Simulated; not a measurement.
# Minibands of AlN/GaN superlattices, part 4 of 5

How do the layer thicknesses change the gap of AlN/GaN? The crystals are AlN zinc blende(001) and GaN zinc blende(001), on a common net of side 3.111 Å (+0.0 % and -3.3 % against typed lattice constants near PBE's). Layer spacings come from each crystal relaxed along the normal on that net, and the joins take bond lengths estimated from both crystals. The stacks are then relaxed. The first steps treat the bulk crystals alone. LDA has lattice constants of its own, so the true strain differs.

LDA DFT, plane waves, PAW files (the session's first sound run).

So far, gap on path (eV): step 3 (band edges, strain -0.0001, crystal AlN zinc blende(001)) 3.09; step 5 (band edges, strain -0.0331, crystal GaN zinc blende(001)) 1.99; step 7 (band edges of the superlattice, atomic layers of each crystal 2×6, k-mesh 8×8×4) 2.47.

## (10) Band edges of the superlattice, atomic layers of each crystal 4×8, k-mesh 8×8×2

Another period, with its own band edges.

The input, input.yaml:

```yaml
crystal:
  lattice:
    - [3.111, 0.0, 0.0]
    - [0.0, 3.111, 0.0]
    - [0.0, 0.0, 13.3084345978]
  atoms:
    - { symbol: "N", position: [0.5, 0.0, 0.0020554231] }
    - { symbol: Al, position: [0.5, 0.5, 0.0815051579] }
    - { symbol: "N", position: [0.0, 0.5, 0.1617356548] }
    - { symbol: Al, position: [0.0, 0.0, 0.2419699266] }
    - { symbol: "N", position: [0.5, 0.0, 0.3214260162] }
    - { symbol: Ga, position: [0.5, 0.5, 0.4070419094] }
    - { symbol: "N", position: [0.0, 0.5, 0.4920512158] }
    - { symbol: Ga, position: [0.0, 0.0, 0.5768702123] }
    - { symbol: "N", position: [0.5, 0.0, 0.6617477377] }
    - { symbol: Ga, position: [0.5, 0.5, 0.7466232383] }
    - { symbol: "N", position: [0.0, 0.5, 0.831441563] }
    - { symbol: Ga, position: [0.0, 0.0, 0.9164466275] }
kpoints:
  mp_grid: { grid: [8, 8, 2] }
  band_path: { path: [VBM, CBM], npoints: 24 }
scf:
  occupations: { method: fixed }
  max_iter: 120
hamiltonian:
  xc: lda
output:
  eigenvalues: true
  write_potential: true
  write_density: true
  volumetric_format: npy
```

Run with:

```console
dft run input.yaml --threads 4 --pin off --max-ram 10240MiB --backend cpu --events-out ev --progress --plain --runs-dir out
```

Numbers of over 12 decimals in the logs are rounded to 6 here.

Log:

```text
Warning: the atoms were moved onto the symmetric positions of the space group found under crystal.symmetry.tolerance 1.0e-5 (fractional; no operation is sought that the atoms, as they stand in a round, miss by more than twice it, and no atom is moved by as much as it), and the run uses the moved positions. Before a round's move an operation carried an atom to 1.93e-4 Å from where it should land, the largest such dist [...]
[...]
Crystal: 12 atoms, lattice volume = 128.803 Å³
Basis set: ecut = 420 eV, 2565 PW (Γ)
Bands: 56, of which v1, the nominal top of the filled ones, is band 44 counted from 1 (43 counted from 0)
Symmetry: 8 space group operations
[...]
k-points: 30 of 128
[...]
SCF iter   1: F=—  HF=-18107.985881 eV  |F-HF|=—  |Δ(HF+E_count)|=         —  Δρ=1.17e-2  dr2=1.94e-1  ethr=1.77e-3  ⟨swp⟩=4.8  Hψ=5567  notcnv=0  defer=275
[...]
SCF iter   8: F=-18107.928322 eV  HF=-18107.928322 eV  |F-HF|=2.40e-9  |Δ(HF+E_count)|=   7.82e-8  Δρ=2.10e-6  dr2=4.66e-9  ethr=1.14e-10  ⟨swp⟩=3.0  Hψ=4313  notcnv=0
SCF 1 converged in 8 iterations: F = -18107.928322 eV  dr2 = 4.66e-9
[...]
SCF converged after 8 iterations
Free energy (F): -18107.928322 eV
[...]
Internal energy: -18107.928322 eV  (E = F + TS)
E sigma→0 (E₀):  -18107.928322 eV
Fermi energy:    9.073377 eV
[...]
--- Band table (eV; the first three rows and the last of 30) ---
  k-point 0: bands = [... 40 lower, 8.3632, 8.9196, 9.0734, 9.0734, 11.6046, 12.2721, 13.2843, 13.3703, ... 8 higher]
  k-point 1: bands = [... 40 lower, 8.5925, 8.5925, 9.0072, 9.0072, 12.0786, 12.4062, 12.6511, 12.8504, ... 8 higher]
  k-point 2: bands = [... 40 lower, 8.3882, 8.4554, 8.7168, 9.0408, 12.3584, 12.8704, 13.6311, 13.8675, ... 8 higher]
  k-point 29: bands = [... 40 lower, 6.1811, 6.2577, 6.2577, 6.3430, 12.4926, 12.7164, 12.8912, 13.0618, ... 8 higher]
```

Elapsed: 14 s, on 4 threads of Intel Xeon Platinum 8488C (Sapphire Rapids), shared host; peak memory 0.62 GiB; 55 s of CPU time.

Numbers from this step:

```yaml
gap_on_the_k_mesh: 2.531 eV
gap_on_path: 2.531 eV, by band count; negative where bands overlap
```

Levels at VBM (eV): -6.20, -4.89, -4.39, -2.64, -2.64, -2.37, -2.14, -2.14, -2.03, -2.03, -1.99, -1.05, -1.05, -0.71, -0.71, -0.15, 0.00, 0.00, 2.53, 3.20, 4.21, 4.30, 4.59, 4.75, 7.17, 7.62, 7.90.

The searched edges give 2.53 eV, as on the mesh.

For the gap on path, step 7 gave 2.47 eV; this run, with 12 atoms and atomic layers of each crystal 4×8, gives 2.53 eV.

## (11) Minibands and complex bands along the stacking, atomic layers of each crystal 4×8, k-mesh 8×8×2

This step: LDA DFT, plane waves, PAW files; complex bands by layer matching along the plane's normal.

The whole cell is now the period, so open channels are minibands and Im kz is the decay through the stack.

Edit input.yaml of step 10 so:

```diff
@@ -20,3 +20,2 @@
   mp_grid: { grid: [8, 8, 2] }
-  band_path: { path: [VBM, CBM], npoints: 24 }
 scf:
@@ -28,4 +27,6 @@
   eigenvalues: true
-  write_potential: true
-  write_density: true
-  volumetric_format: npy
+  transmission:
+    leads: [[0, 0]]
+    kpoints: [[0.0, 0.0], [0.5, 0.0]]
+    e_range: [-1.5, 4.03]
+    de: 0.08
```

Log:

```text
[...]
Crystal: 12 atoms, lattice volume = 128.803 Å³
Basis set: ecut = 420 eV, 2565 PW (Γ)
Bands: 56, of which v1, the nominal top of the filled ones, is band 44 counted from 1 (43 counted from 0)
Symmetry: 8 space group operations
[...]
k-points: 30 of 128
[...]
SCF iter   1: F=—  HF=-18107.985881 eV  |F-HF|=—  |Δ(HF+E_count)|=         —  Δρ=1.17e-2  dr2=1.94e-1  ethr=1.77e-3  ⟨swp⟩=4.8  Hψ=5567  notcnv=0  defer=275
[...]
SCF iter   8: F=-18107.928322 eV  HF=-18107.928322 eV  |F-HF|=2.40e-9  |Δ(HF+E_count)|=   7.82e-8  Δρ=2.10e-6  dr2=4.66e-9  ethr=1.14e-10  ⟨swp⟩=3.0  Hψ=4313  notcnv=0
SCF 1 converged in 8 iterations: F = -18107.928322 eV  dr2 = 4.66e-9
[...]
transmission: 17 of 34 steps passed
transmission: 34 of 34 steps passed
SCF converged after 8 iterations
Free energy (F): -18107.928322 eV
[...]
Internal energy: -18107.928322 eV  (E = F + TS)
E sigma→0 (E₀):  -18107.928322 eV
Fermi energy:    9.073377 eV
[...]
--- Band table (eV; the first three rows and the last of 30) ---
  k-point 0: bands = [... 40 lower, 8.3632, 8.9196, 9.0734, 9.0734, 11.6046, 12.2721, 13.2843, 13.3703, ... 8 higher]
  k-point 1: bands = [... 40 lower, 8.5925, 8.5925, 9.0072, 9.0072, 12.0786, 12.4062, 12.6511, 12.8504, ... 8 higher]
  k-point 2: bands = [... 40 lower, 8.3882, 8.4554, 8.7168, 9.0408, 12.3584, 12.8704, 13.6311, 13.8675, ... 8 higher]
  k-point 29: bands = [... 40 lower, 6.1811, 6.2577, 6.2577, 6.3430, 12.4926, 12.7164, 12.8912, 13.0618, ... 8 higher]
--- Transmission ---
  basis      : 89 plane waves across, 17 finite elements along
  points     : 2, as listed
[...]
crystal 0  : N6Al2Ga4, at the sites [0, 0], period 13.3084 Å: whole cells are its period
[...]
channels       : 0.000000e0 a spin
[...]
slowest decay  : 0.2032 /Å at (0.0000, 0.0000)
```

Run time: 6.2 s. Hardware: 4 threads; peak memory 0.62 GiB; 23 s of CPU time.

Numbers from this step:

| Quantity | Value |
| --- | --- |
| decay constant at the filling level, zone centre | 0.2032 Å⁻¹ |
| decay constant at the filling level, slowest listed point | 0.2032 Å⁻¹ |

Lower lead, k parallel (0, 0); values up to 1.354 1/Å, a degenerate pair printed once or twice; energies at which all values exceed this have no row. The Im kz of the slowest decaying states by energy, zero at the highest filled level on the SCF mesh:

| energy (eV) | decay 1 (Å⁻¹) | decay 2 (Å⁻¹) | decay 3 (Å⁻¹) | decay 4 (Å⁻¹) |
| --- | --- | --- | --- | --- |
| -1.5000 | 0.0163 | 0.914 | - | - |
| -1.2600 | 0.886 | - | - | - |
| -1.0200 | 0.0392 | 0.0454 | 0.859 | - |
| -0.7800 | 0.0492 | 0.0575 | 0.832 | - |
| -0.4600 | 0.0505 | 0.795 | - | - |
| -0.2200 | 0.125 | 0.768 | - | - |
| 0.0200 | 0.0945 | 0.104 | 0.740 | - |
| 0.2600 | 0.150 | 0.282 | 0.711 | - |
| 0.5000 | 0.177 | 0.367 | 0.682 | - |
| 0.7400 | 0.193 | 0.428 | 0.652 | - |
| 0.9800 | 0.202 | 0.476 | 0.620 | - |
| 1.2200 | 0.204 | 0.516 | 0.588 | - |
| 1.4600 | 0.200 | 0.550 | 0.553 | - |
| 1.7800 | 0.183 | 0.503 | 0.587 | - |
| 2.0200 | 0.161 | 0.462 | 0.610 | - |
| 2.2600 | 0.124 | 0.416 | 0.631 | 1.32 |
| 2.5000 | 0.0447 | 0.363 | 0.649 | 1.28 |
| 2.7400 | 0.299 | 0.665 | 1.25 | - |
| 2.9800 | 0.213 | 0.678 | 1.21 | - |
| 3.2200 | 0.0574 | 0.690 | 1.17 | - |
| 3.4600 | 0.0485 | 0.0832 | 0.701 | 1.14 |
| 3.7800 | 0.712 | 1.08 | - | - |
| 4.0200 | 0.719 | 1.05 | - | - |

Lower lead, k parallel (0.5, 0); values up to 1.354 1/Å, a degenerate pair printed once or twice; energies at which all values exceed this have no row. Table of Im kz of the slowest decaying states by energy, zero at the highest filled level on the SCF mesh:

| energy (eV) | decay 1 (Å⁻¹) | decay 2 (Å⁻¹) | decay 3 (Å⁻¹) | decay 4 (Å⁻¹) |
| --- | --- | --- | --- | --- |
| -1.5000 | 0.00579 | 0.0358 | 0.828 | 0.837 |
| -1.2600 | 0.593 | 0.624 | - | - |
| -1.0200 | 0.573 | 0.638 | - | - |
| -0.7800 | 0.154 | 0.157 | 0.409 | 0.473 |
| -0.4600 | 0.233 | 0.233 | 0.771 | 0.774 |
| -0.2200 | 0.274 | 0.274 | 0.851 | 0.851 |
| 0.0200 | 0.305 | 0.306 | 0.899 | 0.900 |
| 0.2600 | 0.332 | 0.333 | 0.932 | 0.935 |
| 0.5000 | 0.353 | 0.355 | 0.957 | 0.959 |
| 0.7400 | 0.372 | 0.373 | 0.975 | 0.977 |
| 0.9800 | 0.387 | 0.388 | 0.988 | 0.990 |
| 1.2200 | 0.399 | 0.401 | 0.997 | 0.999 |
| 1.4600 | 0.409 | 0.411 | 1.00 | 1.01 |
| 1.7800 | 0.418 | 0.420 | 1.01 | 1.01 |
| 2.0200 | 0.423 | 0.425 | 1.01 | 1.01 |
| 2.2600 | 0.425 | 0.427 | 1.01 | 1.01 |
| 2.5000 | 0.425 | 0.427 | 1.01 | 1.01 |
| 2.7400 | 0.422 | 0.425 | 1.00 | 1.01 |
| 2.9800 | 0.417 | 0.420 | 0.999 | 1.00 |
| 3.2200 | 0.409 | 0.413 | 0.984 | 0.984 |
| 3.4600 | 0.399 | 0.402 | 0.952 | 0.953 |
| 3.7800 | 0.379 | 0.383 | 0.909 | 0.910 |
| 4.0200 | 0.360 | 0.365 | 0.876 | 0.878 |

At the listed wavevectors the last open channel is at -0.06 eV and the next at +2.58 eV on the grid. At +1.30 eV, the grid energy nearest the filling level (the middle of the gap on the SCF mesh), the slowest state at the listed wavevectors decays with κ = 0.203 Å⁻¹, its amplitude falling by e over 4.9 Å.

## (12) Relaxation, stack AlN 6 / GaN 6, atomic layers of each crystal 6×6

This step: LDA DFT, plane waves, PAW files.

System of this step: AlN (6) / GaN (6). The cell holds 12 atoms: 6 N, 3 Al and 3 Ga. Cell: a = 3.111 Å, b = 3.111 Å, c = 13.189 Å, α = 90.0°, β = 90.0°, γ = 90.0°. Regions: 0: AlN, 6 atoms (3 N and 3 Al); 1: GaN, 6 atoms (3 N and 3 Ga). The structure's axis is c.

The stack is relaxed at a fixed cell, since the spacings at the joins were only estimated. The total length stays as laid.

The input, input.yaml:

```yaml
crystal:
  lattice:
    - [3.111, 0.0, 0.0]
    - [0.0, 3.111, 0.0]
    - [0.0, 0.0, 13.1890542019]
  atoms:
    - { symbol: "N", position: [0.5, 0.0, 0.0] }
    - { symbol: Al, position: [0.5, 0.5, 0.0810673368] }
    - { symbol: "N", position: [0.0, 0.5, 0.1621346736] }
    - { symbol: Al, position: [0.0, 0.0, 0.2432020103] }
    - { symbol: "N", position: [0.5, 0.0, 0.3242693471] }
    - { symbol: Al, position: [0.5, 0.5, 0.4053366839] }
    - { symbol: "N", position: [0.0, 0.5, 0.4880287841] }
    - { symbol: Ga, position: [0.0, 0.0, 0.5736218584] }
    - { symbol: "N", position: [0.5, 0.0, 0.6592149328] }
    - { symbol: Ga, position: [0.5, 0.5, 0.7448080071] }
    - { symbol: "N", position: [0.0, 0.5, 0.8304010815] }
    - { symbol: Ga, position: [0.0, 0.0, 0.9159941558] }
kpoints:
  mp_grid: { grid: [8, 8, 2] }
scf:
  occupations: { method: fixed }
  max_iter: 120
hamiltonian:
  xc: lda
output:
  eigenvalues: false
  forces: true
relax:
  f_tol: 0.02
  max_steps: 40
```

Log:

```text
[...]
Crystal: 12 atoms, lattice volume = 127.648 Å³
Basis set: ecut = 420 eV, 2525 PW (Γ)
Bands: 51, of which v1, the nominal top of the filled ones, is band 39 counted from 1 (38 counted from 0)
Symmetry: 4 space group operations
[...]
k-points: 50 of 128
[...]
- { symbol: N, position: [0.0, 0.5, 0.162873] }
    - { symbol: Al, position: [0.0, 0.0, 0.243996] }
    - { symbol: N, position: [0.5, 0.0, 0.325124] }
    - { symbol: Al, position: [0.5, 0.5, 0.406072] }
    - { symbol: N, position: [0.0, 0.5, 0.486236] }
    - { symbol: Ga, position: [0.0, 0.0, 0.572634] }
    - { symbol: N, position: [0.5, 0.0, 0.658422] }
    - { symbol: Ga, position: [0.5, 0.5, 0.744015] }
    - { symbol: N, position: [0.0, 0.5, 0.829607] }
    - { symbol: Ga, position: [0.0, 0.0, 0.915388] }
[...]
[key lines of the parts left out:]
SCF converged after 4 iterations
Free energy (F): -14915.656719 eV
Fermi energy:    8.572748 eV
```

Elapsed: 10 s, on 4 threads; peak memory 0.62 GiB; 39 s of CPU time.

The steps of the relaxation:

| step | energy less that of the first step (eV) | largest force component (eV/Å) |
| --- | --- | --- |
| 1 | 0.0000 | 0.5648 |
| 2 | -0.0127 | 0.2720 |
| 3 | -0.0161 | 0.0021 |
| 4 | -0.0161 | 0.0024 |

The run keeps the 4 symmetry operations that it works with, so distortions that break them were not tested.

The atoms that moved most (Å):

| atom | dx | dy | dz | length |
| --- | --- | --- | --- | --- |
| N7 | 0.000 | 0.000 | -0.024 | 0.024 |
| N1 | 0.000 | 0.000 | 0.023 | 0.023 |
| Ga8 | 0.000 | 0.000 | -0.013 | 0.013 |
| Al2 | 0.000 | 0.000 | 0.011 | 0.011 |
| N5 | 0.000 | 0.000 | 0.011 | 0.011 |
| Al4 | 0.000 | 0.000 | 0.010 | 0.010 |
| N11 | 0.000 | 0.000 | -0.010 | 0.010 |
| N9 | 0.000 | 0.000 | -0.010 | 0.010 |

The relaxed structure:

```cif
data_structure
_symmetry_space_group_name_H-M 'P 1'
_symmetry_Int_Tables_number 1
_cell_length_a 3.1110
_cell_length_b 3.1110
_cell_length_c 13.1891
_cell_angle_alpha 90.000
_cell_angle_beta 90.000
_cell_angle_gamma 90.000
_cell_volume 127.65
loop_
_atom_site_label
_atom_site_type_symbol
_atom_site_fract_x
_atom_site_fract_y
_atom_site_fract_z
_atom_site_occupancy
N1 N 0.50000 0.00000 0.00178 1
Al2 Al 0.50000 0.50000 0.08193 1
N3 N 0.00000 0.50000 0.16287 1
Al4 Al 0.00000 0.00000 0.24400 1
N5 N 0.50000 0.00000 0.32512 1
Al6 Al 0.50000 0.50000 0.40607 1
N7 N 0.00000 0.50000 0.48624 1
Ga8 Ga 0.00000 0.00000 0.57263 1
N9 N 0.50000 0.00000 0.65842 1
Ga10 Ga 0.50000 0.50000 0.74402 1
N11 N 0.00000 0.50000 0.82961 1
Ga12 Ga 0.00000 0.00000 0.91539 1
```

The largest force component on a free atom ends at 0.0024 eV/Å.

## (13) Band edges of the superlattice, atomic layers of each crystal 6×6, k-mesh 8×8×2

Another period, with its own band edges.

The input, input.yaml:

```yaml
crystal:
  lattice:
    - [3.111, 0.0, 0.0]
    - [0.0, 3.111, 0.0]
    - [0.0, 0.0, 13.1890542019]
  atoms:
    - { symbol: "N", position: [0.5, 0.0, 0.0017784209] }
    - { symbol: Al, position: [0.5, 0.5, 0.0819340744] }
    - { symbol: "N", position: [0.0, 0.5, 0.1628732206] }
    - { symbol: Al, position: [0.0, 0.0, 0.2439963816] }
    - { symbol: "N", position: [0.5, 0.0, 0.3251238904] }
    - { symbol: Al, position: [0.5, 0.5, 0.4060717959] }
    - { symbol: "N", position: [0.0, 0.5, 0.4862356891] }
    - { symbol: Ga, position: [0.0, 0.0, 0.5726343053] }
    - { symbol: "N", position: [0.5, 0.0, 0.6584215123] }
    - { symbol: Ga, position: [0.5, 0.5, 0.7440151807] }
    - { symbol: "N", position: [0.0, 0.5, 0.8296067914] }
    - { symbol: Ga, position: [0.0, 0.0, 0.9153876088] }
kpoints:
  mp_grid: { grid: [8, 8, 2] }
  band_path: { path: [VBM, CBM], npoints: 24 }
scf:
  occupations: { method: fixed }
  max_iter: 120
hamiltonian:
  xc: lda
output:
  eigenvalues: true
  write_potential: true
  write_density: true
  volumetric_format: npy
```

Log:

```text
Warning: at least one further symmetry operation maps every atom of the structure, as the run holds it, onto an atom to within 2.04e-5 (fractional), and is not used: no operation is sought that the atoms, as the run holds them, miss by more than 2.00e-5, twice crystal.symmetry.tolerance (1.0e-5). The run uses 4 unitary operations. The run imposes no operation that its atoms and lattice do not hold. Figures that only  [...]
[...]
--- Band table (eV; the first three rows and the last of 50) ---
  k-point 0: bands = [... 35 lower, 7.7625, 8.4120, 8.5727, 8.5727, 11.3999, 11.6810, 12.9208, 12.9650, ... 8 higher]
  k-point 1: bands = [... 35 lower, 7.9897, 7.9957, 8.5299, 8.5299, 11.6892, 11.9304, 12.3435, 12.5365, ... 8 higher]
  k-point 2: bands = [... 35 lower, 7.8213, 8.0297, 8.2325, 8.5457, 12.0931, 12.2772, 13.3982, 13.4740, ... 8 higher]
  k-point 49: bands = [... 35 lower, 5.8785, 5.9360, 5.9361, 5.9705, 12.0675, 12.0676, 12.4773, 12.4774, ... 8 higher]
[key lines of the parts left out:]
SCF converged after 8 iterations
Free energy (F): -14915.656719 eV
Fermi energy:    8.572749 eV
```

Elapsed: 21 s, on 4 threads; peak memory 0.64 GiB; 82 s of CPU time.

Levels at VBM (eV): -5.97, -4.55, -4.41, -2.54, -2.54, -2.13, -2.12, -2.05, -2.05, -2.00, -2.00, -1.01, -1.01, -0.81, -0.81, -0.16, 0.00, 0.00, 2.83, 3.11, 4.35, 4.39, 4.80, 5.06, 7.30, 7.91.

The searched edges give 2.83 eV, as on the mesh.

Between step 7 and this run (12 atoms and atomic layers of each crystal 6×6) the value for the gap on path moves from 2.47 eV to 2.83 eV.

## (14) Minibands and complex bands along the stacking, atomic layers of each crystal 6×6, k-mesh 8×8×2

This step: LDA DFT, plane waves, PAW files; complex bands by layer matching along the plane's normal.

The whole cell is now the period, so open channels are minibands and Im kz is the decay through the stack.

Edit input.yaml of step 13 so:

```diff
@@ -20,3 +20,2 @@
   mp_grid: { grid: [8, 8, 2] }
-  band_path: { path: [VBM, CBM], npoints: 24 }
 scf:
@@ -28,4 +27,6 @@
   eigenvalues: true
-  write_potential: true
-  write_density: true
-  volumetric_format: npy
+  transmission:
+    leads: [[0, 0]]
+    kpoints: [[0.0, 0.0], [0.5, 0.0]]
+    e_range: [-1.5, 4.33]
+    de: 0.08
```

Log:

```text
[...]
Crystal: 12 atoms, lattice volume = 127.648 Å³
Basis set: ecut = 420 eV, 2525 PW (Γ)
Bands: 51, of which v1, the nominal top of the filled ones, is band 39 counted from 1 (38 counted from 0)
Symmetry: 4 space group operations
[...]
k-points: 50 of 128
[...]
k-point 49: bands = [... 35 lower, 5.8785, 5.9360, 5.9361, 5.9705, 12.0675, 12.0676, 12.4773, 12.4774, ... 8 higher]
--- Transmission ---
  basis      : 89 plane waves across, 17 finite elements along
  points     : 2, as listed
[...]
crystal 0  : N6Al3Ga3, at the sites [0, 0], period 13.1891 Å: whole cells are its period
[...]
channels       : 0.000000e0 a spin
[...]
slowest decay  : 0.2283 /Å at (0.0000, 0.0000)
[key lines of the parts left out:]
SCF converged after 8 iterations
Free energy (F): -14915.656719 eV
Fermi energy:    8.572749 eV
```

It took 7.8 s on 4 threads; peak memory 0.61 GiB; 30 s of CPU time.

At the listed wavevectors the last open channel is at -0.22 eV and the next at +2.90 eV on the grid. At +1.38 eV, the grid energy nearest the filling level (the middle of the gap on the SCF mesh), the slowest state at the listed wavevectors decays with κ = 0.228 Å⁻¹, its amplitude falling by e over 4.4 Å.

(Part 4 of 5 ends here.)

[Logs are printed without paths, hosts, clocks, repeated set-up lines and the standing remarks that a program may print on its own settings, such as how far it seeks lower states.]

[Hosts, paths, dates, database ids (printed as entryN), source tags and the programs' standing remarks are cut or masked in the printed files.]
